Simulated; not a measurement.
**1T-BiSI monolayer in a perpendicular field**

What dipole does a perpendicular field induce in the 1T-BiSI monolayer, and does the gap follow? A positive field points along +c.

Calculated with an electronic-structure code; plane-wave DFT, PBE-D3(BJ), built-in PAW (set soft_1); PAW set soft_1.

This is a report of a sequence of runs, with most program output left out.

### 1. The starting structure

The cell holds 3 atoms: 1 I, 1 Bi and 1 S. Cell: a = 4.237 Å, b = 4.237 Å, c = 36.971 Å, α = 90.0°, β = 90.0°, γ = 120.0°. Vacuum lies along c.

### 2. Relaxation

The starting cell is a guess, so the in-plane lattice and the atoms are relaxed first, with the slab cut off from its images along the normal.

Contents of input.yaml:

```yaml
crystal:
  lattice:
    - [4.237, 0.0, 0.0]
    - [-2.1185, 3.6693496358, 0.0]
    - [0.0, 0.0, 36.9712880095]
  atoms:
    - { symbol: I, position: [0.6666666667, 0.3333333333, 0.4598162768] }
    - { symbol: Bi, position: [0.0, 0.0, 0.5098325257] }
    - { symbol: S, position: [0.3333333333, 0.6666666667, 0.5401837232] }
  periodic: [true, true, false]
kpoints:
  mp_grid: { grid: [12, 12, 1] }
hamiltonian:
  xc: pbe
  dispersion: d3bj
  pseudopotentials: { kind: paw, paw: { folder: soft_1 } }
scf:
  occupations: { method: fermi_dirac, width: 0.05 }
  convergence: { dr2_threshold: 1.0e-09 }
relax:
  f_tol: 0.004
  max_steps: 90
  cell: {}
output:
  write_potential: true
  write_density: true
  volumetric_format: npy
```

Launch:

```console
$ dft run input.yaml --threads 2 --pin off --max-ram 3072MiB --backend cpu --events-out ev --progress --plain --runs-dir out
```

The job ended after 1.9 min (2 threads of Arm Neoverse V1, shared host; peak memory 0.74 GiB).

Relaxation path:

```csv
step,energy less that of the first step (eV),largest force component (eV/Å),volume (Å³)
1,0.0000,1.6402,574.79
2,-0.2909,0.3240,577.86
3,-0.3053,0.2639,576.76
4,-0.3302,0.0393,563.23
5,-0.3401,0.0602,546.40
6,-0.3403,0.0119,546.46
7,-0.3403,0.0003,546.32
8*,-0.3400,0.0003,546.32
```

Relaxation steps marked * repeat the geometry before them on a plane-wave basis chosen anew for their cell, so energy and pressure can jump there.

The run keeps the 6 symmetry operations that it works with, so distortions that break them were not tested.

```csv
cell as run,before,after,change
a (Å),4.237,4.131,-2.5 %
b (Å),4.237,4.131,-2.5 %
```

The atoms that moved most (Å, along periodic axes as changes of fractional coordinates times the final cell, across vacuum about the mean position):

```csv
atom,dx,dy,dz,length
I1,0.000,0.000,-0.306,0.306
S3,0.000,0.000,0.271,0.271
Bi2,0.000,0.000,0.035,0.035
```

The relaxed structure:

```xyz
3
Lattice="4.1307 0.0000 0.0000 -2.0654 3.5773 0.0000 0.0000 0.0000 36.9713" Properties=species:S:1:pos:R:3
I     2.0654    1.1924   16.6942
Bi    0.0000    0.0000   18.8839
S     0.0000    2.3849   20.2423
```

This step gave:

```
gap on the k-mesh : 2.034 eV
```

The lattice constant a goes from 4.237 to 4.131 Å.

### 3. Atoms held, field 0

A sawtooth potential applies the field, turning back in the middle of the vacuum. With the dipole correction the typed value is the field outside the slab. The induced dipole is small, so the SCF threshold is tight.

The cell differs from the one that the last finished run ended in (c 36.971 → 21.548 Å).

Contents of input.yaml:

```yaml
crystal:
  lattice:
    - [4.1307029358, 0.0, 0.0]
    - [-2.0653514679, 3.5772936779, 0.0]
    - [0.0, 0.0, 21.5480399537]
  atoms:
    - { symbol: I, position: [0.6666666667, 0.3333333333, 0.4176713993] }
    - { symbol: Bi, position: [0.0, 0.0, 0.5192893988] }
    - { symbol: S, position: [0.3333333333, 0.6666666667, 0.5823286007] }
kpoints:
  mp_grid: { grid: [12, 12, 1] }
  band_path:
    path: [[0, 0, 0], [0.5, 0, 0], [0.33333333, 0.33333333, 0], [0, 0, 0]]
    npoints: 16
hamiltonian:
  xc: pbe
  dispersion: d3bj
  pseudopotentials: { kind: paw, paw: { folder: soft_1 } }
scf:
  occupations: { method: fermi_dirac, width: 0.02585 }
  convergence: { dr2_threshold: 1.0e-10 }
efield:
  axis: 3
  dipole_correction: true
  ramp_position: 0.97
  ramp_width: 0.06
  amplitude: 0
output:
  dos: { projected: true, e_range: [-6, 5] }
  write_potential: true
  write_density: true
  volumetric_format: npy
  elf: true
```

Elapsed: 17 s, on 2 threads; peak memory 0.57 GiB; 33 s of CPU time.

Numbers from this step:

- dipole along the normal: -0.03648 e·Å
- gap along the path: 2.001 eV
- smallest direct gap along the path: 2.248 eV
- step between the vacuum levels: 0.4468 eV
- ionisation energy, upper face: 6.494 eV
- electron affinity, upper face: 4.494 eV
- ionisation energy, lower face: 6.048 eV
- gap, the smaller of path and mesh: 2.001 eV

Running mean over a fixed 2.7 Å (it still follows the layers) of the planar mean; the ramp of the sawtooth is left out. The electron's electrostatic potential energy less the Fermi level by z:

```csv
z (Å),electron's electrostatic potential energy less the Fermi level (eV)
3,5.02
4,5.02
5,5.02
6,4.97
7,4.00
8,0.489
9,-2.10
10,-4.94
11,-5.81
12,-5.73
13,-0.768
14,3.42
15,5.33
16,5.46
17,5.47
18,5.47
```

The density of states has structure finer than the step of the table below, so its rows give means over 0.25 eV, whole bins alone (the curve runs from -6 to 2.96 eV). Peaks (eV: height): -4.760: 6.79, -2.280: 8.67, -2.170: 9.82, -1.370: 9.87, -1.070: 9.78, 2.630: 27.5, 2.930: 25.7.

The density of states by energy, zero at the Fermi level of the run, which the smearing sets inside the gap; means over each step:

```csv
energy (eV),density of states (states/eV a cell)
-5.25,0
-5.00,0.0913
-4.75,3.32
-4.50,1.56
-4.25,2.82
-4.00,2.14
-3.75,2.28
-3.50,3.21
-3.25,3.43
-3.00,1.98
-2.75,1.37
-2.50,2.81
-2.25,6.50
-2.00,3.49
-1.75,3.36
-1.50,4.25
-1.25,4.46
-1.00,1.50
-0.75,0
-0.50,0
-0.25,0
0.00,0
0.25,0
0.50,0
0.75,0
1.00,0.115
1.25,1.09
1.50,2.34
1.75,1.92
2.00,2.24
2.25,2.50
2.50,4.71
2.75,7.03
```

Projected DOS per atom over height of the atomic layer and energy from the Fermi level. Layers: I Bi S from below.

Ten even steps from '_' (0.00 states/eV) to '@' (3.36 states/eV), each cell a mean:
```
::@@++
..++::
__==..
..--..
__..__
______
______
______
______
______
++..++
**__--
%%__++
--__--
....::
--::--
::::::
::::::
..::::
__..__
______
______
```
Columns: height of the atomic layer (Å) from 9 to 12.5 (not evenly spaced); rows upwards: energy from the Fermi level (eV) from -5.96 to 2.95.

Electronic bands along the path, in eV, zero at the Fermi level of the run, which the smearing sets inside the gap:

```csv
point,band 16,band 17,band 18,band 19,band 20,band 21,band 22,band 23
Γ,-2.40,-1.53,-1.27,-1.27,0.98,1.85,1.85,4.51
halfway,-2.97,-2.15,-1.48,-1.24,1.37,2.52,2.65,4.97
M,-3.48,-2.33,-1.75,-1.70,1.50,2.88,2.93,4.47
halfway,-3.42,-2.24,-2.18,-1.41,2.13,2.65,2.94,5.23
K,-3.96,-2.22,-2.21,-1.41,2.56,2.63,3.01,6.60
halfway,-2.67,-2.30,-1.82,-1.07,1.77,2.37,2.70,5.32
Γ,-2.40,-1.53,-1.27,-1.27,0.98,1.85,1.85,4.51
```

Electrostatic potential energy in the ca plane at fractional y = 0.000, with atoms of Bi within 0.2 Å of it. With pseudopotentials it is smooth inside the atoms' cores, unlike the true potential.

Ten even steps from '0' (-39 eV) to '9' (4 eV), each cell a mean:
```
99999999999999998610000589999999999999999999
99999999999999999740002789999999999999999999
99999999999999999875457899999999999999999999
99999999999999889988888899999999999999999999
99999999999998888999999999999999999999999999
99999999999998788999999889999999999999999999
99999999999998888998888999999999999999999999
99999999999999999887678899999999999999999999
99999999999999999863125789999999999999999999
99999999999999998720001589999999999999999999
99999999999999998600000489999999999999999999
```
Columns run along c (16.0 Å, from fractional 0.18 to 0.92 of the cell; values clipped at the 3rd and 97th percentile), rows up along a (4.1 Å). Atoms in or near the plane, at fractional coordinates: Bi at (0.52, 0.00).

Valence density in the ca plane at fractional y = 0.000, with atoms of Bi within 0.2 Å of it. It is the smooth field of the valence electrons, not physical close to the nuclei.

Ten steps, logarithmic in the rise over the least value, from '0' (0.0 e/Å³) to '9' (7.8 e/Å³), each cell a mean:
```
00000000000000011368997420000000000000000000
00000000000001111247775311000000000000000000
00000000000011222234443221000000000000000000
00000000000112222222222222100000000000000000
00000000000123332211112222100000000000000000
00000000000123332211112232110000000000000000
00000000000122332211122222100000000000000000
00000000000012222223333221100000000000000000
00000000000001111245664311000000000000000000
00000000000000111358886421000000000000000000
00000000000000011379997420000000000000000000
```
Columns run along c (16.0 Å, from fractional 0.18 to 0.92 of the cell), rows up along a (4.1 Å). Atoms in or near the plane, at fractional coordinates: Bi at (0.52, 0.00).

ELF in the ca plane at fractional y = 0.000, with atoms of Bi within 0.2 Å of it. It is the smooth field of the valence electrons, not physical close to the nuclei.

Values, 6 rows by 16 columns, each cell a mean:
```
0.00 0.00 0.00 0.00 0.00 0.02 0.07 0.13 0.38 0.27 0.28 0.04 0.00 0.00 0.00 0.00
0.00 0.00 0.00 0.00 0.01 0.16 0.50 0.46 0.29 0.34 0.34 0.26 0.05 0.00 0.00 0.00
0.00 0.00 0.00 0.00 0.03 0.37 0.74 0.72 0.25 0.22 0.63 0.58 0.17 0.01 0.00 0.00
0.00 0.00 0.00 0.00 0.03 0.33 0.72 0.69 0.24 0.23 0.57 0.52 0.14 0.01 0.00 0.00
0.00 0.00 0.00 0.00 0.01 0.09 0.35 0.33 0.33 0.37 0.28 0.16 0.03 0.00 0.00 0.00
0.00 0.00 0.00 0.00 0.00 0.01 0.03 0.11 0.37 0.23 0.30 0.03 0.00 0.00 0.00 0.00
```
Columns run along c (16.0 Å, from fractional 0.10 to 0.84 of the cell), rows up along a (4.1 Å). Atoms in or near the plane, at fractional coordinates: Bi at (0.52, 0.00).

The gap is 2.00 eV, with the valence edge 6.49 eV and the conduction edge 4.49 eV under the upper vacuum level. Spin-orbit coupling, left out in this run, matters for the bands of elements this heavy.

### 4. Atoms held, field 0.1 V/Å

Changes to input.yaml since step 3:

```diff
@@ -24,7 +24,6 @@
   dipole_correction: true
-  ramp_position: 0.97
-  ramp_width: 0.06
-  amplitude: 0
+  ramp_position: 0.942
+  ramp_width: 0.1002
+  amplitude: 0.1
 output:
-  dos: { projected: true, e_range: [-6, 5] }
   write_potential: true
@@ -32,2 +31 @@
   volumetric_format: npy
-  elf: true
```

Wall time 18 s (2 threads); peak memory 0.52 GiB.

The dipole is 0.00844 e·Å, 0.0449 e·Å from its value without field, and the gap 1.992 eV.

### 5. Single point, field -0.1 V/Å

Changes to input.yaml since step 4:

```diff
@@ -26,3 +26,3 @@
   ramp_width: 0.1002
-  amplitude: 0.1
+  amplitude: -0.1
 output:
```

Run time: 18 s. Hardware: 2 threads; peak memory 0.52 GiB; 34 s of CPU time.

The dipole is -0.0814 e·Å, -0.0449 e·Å from its value without field, and the gap 2.009 eV.

### 6. Response, atoms held

This step: plane-wave DFT, PBE-D3(BJ), built-in PAW (set soft_1); response to a field along the normal, atoms held; PAW set soft_1.

The dipoles give the slope, and the difference of two potentials shows where the field is screened.

Numbers from this step:

| Property | Result |
| --- | --- |
| equivalent conductor thickness p/(ε₀AE) | 5.501 Å |
| distance between the outer atoms | 3.548 Å |

The dipole of the cell by applied field:

```csv
applied field (V/Å),dipole of the cell (e·Å)
-0.1000,-0.0814
0.0000,-0.0365
0.1000,0.00844
```

Local field over the applied field, running mean. From the potentials at -0.1 and 0.1 V/Å; running mean over 2.5 Å. Table of local field over applied field by z:

```csv
z (Å),local field over applied field
4.5,0.999
5.0,0.996
5.5,0.987
6.0,0.962
6.5,0.901
7.0,0.783
7.5,0.620
8.0,0.441
8.5,0.271
9.0,0.141
9.5,0.0765
10.0,0.0580
10.5,0.0502
11.0,0.0501
11.5,0.0662
12.0,0.105
12.5,0.196
13.0,0.348
13.5,0.526
14.0,0.695
14.5,0.838
15.0,0.930
15.5,0.974
16.0,0.991
16.5,0.997
17.0,0.999
17.5,1.000
```

Electrons, planar mean, per unit field. Table of induced electron density by z:

```csv
z (Å),induced electron density (e/Å³ per V/Å)
4.5,5.1e-6
5.0,1.7e-5
5.5,5.7e-5
6.0,1.8e-4
6.5,5.0e-4
7.0,0.00130
7.5,0.00275
8.0,0.00347
8.5,0.00170
9.0,7.1e-4
9.5,1.2e-4
10.0,-5.5e-4
10.5,-2.7e-4
11.0,4.6e-4
11.5,6.7e-4
12.0,-7.8e-4
12.5,-0.00130
13.0,-0.00222
13.5,-0.00330
14.0,-0.00211
14.5,-9.1e-4
15.0,-3.4e-4
15.5,-1.2e-4
16.0,-3.7e-5
16.5,-1.1e-5
17.0,-3.4e-6
17.5,-9.7e-7
```

The smaller of the gaps on the path and on the k-mesh, counted as 0 under 0.03 eV. The gap by applied field:

```csv
applied field (V/Å),gap (eV)
-0.1000,2.01
0.0000,2.00
0.1000,1.99
```

By hand: between -0.1 and 0.1 V/Å the dipole changes by 0.08984 e·Å, a slope of 0.4492 e·Å²/V. A perfect conductor of thickness t has p = ε₀AEt, so t = 180.95 × 0.4492 / 14.777 = 5.50 Å (e/ε₀ = 180.95 V·Å, A in Å²).

The induced dipole is that of a conductor 5.50 Å thick.

### 7. What came out

```
gap without field                          : 2.00 eV
ionisation energy, upper face              : 6.49 eV
electron affinity, upper face              : 4.49 eV
step between the vacuum levels             : 0.447 eV
equivalent conductor thickness, atoms held : 5.50 Å
```

The induced dipole equals that of a perfect conductor 5.50 Å thick, while the outer atoms lie 3.55 Å apart; an out-of-plane ε follows only once a thickness t is chosen, by 1 − 1/ε = 5.50 Å / t. The two faces differ: the vacuum level above lies 0.45 eV higher than the one below. The gap stays within 0.01 eV of 2.00 eV over the fields run, up to 0.1 V/Å in size. Semilocal functionals give gaps that are too small, and excitons are not included. Spin-orbit coupling is left out, which matters for the bands of elements this heavy.

[Logs are printed without paths, hosts, clocks, repeated set-up lines and the standing remarks that a program may print on its own settings, such as how far it seeks lower states.]

[Hosts, paths, dates, database ids (printed as entryN), source tags and the programs' standing remarks are cut or masked in the printed files.]

[Maps of the electrostatic potential energy from the program leave out the sawtooth potential of an applied field or a dipole correction, so their vacuum need not be flat; planar profiles and work functions include it.]

[The density of states shown here was stored with 400 of the rows of the run's finer table, so its peaks can read low, often by over a quarter, or be missed, and its means over a window can be off by a tenth or more.]
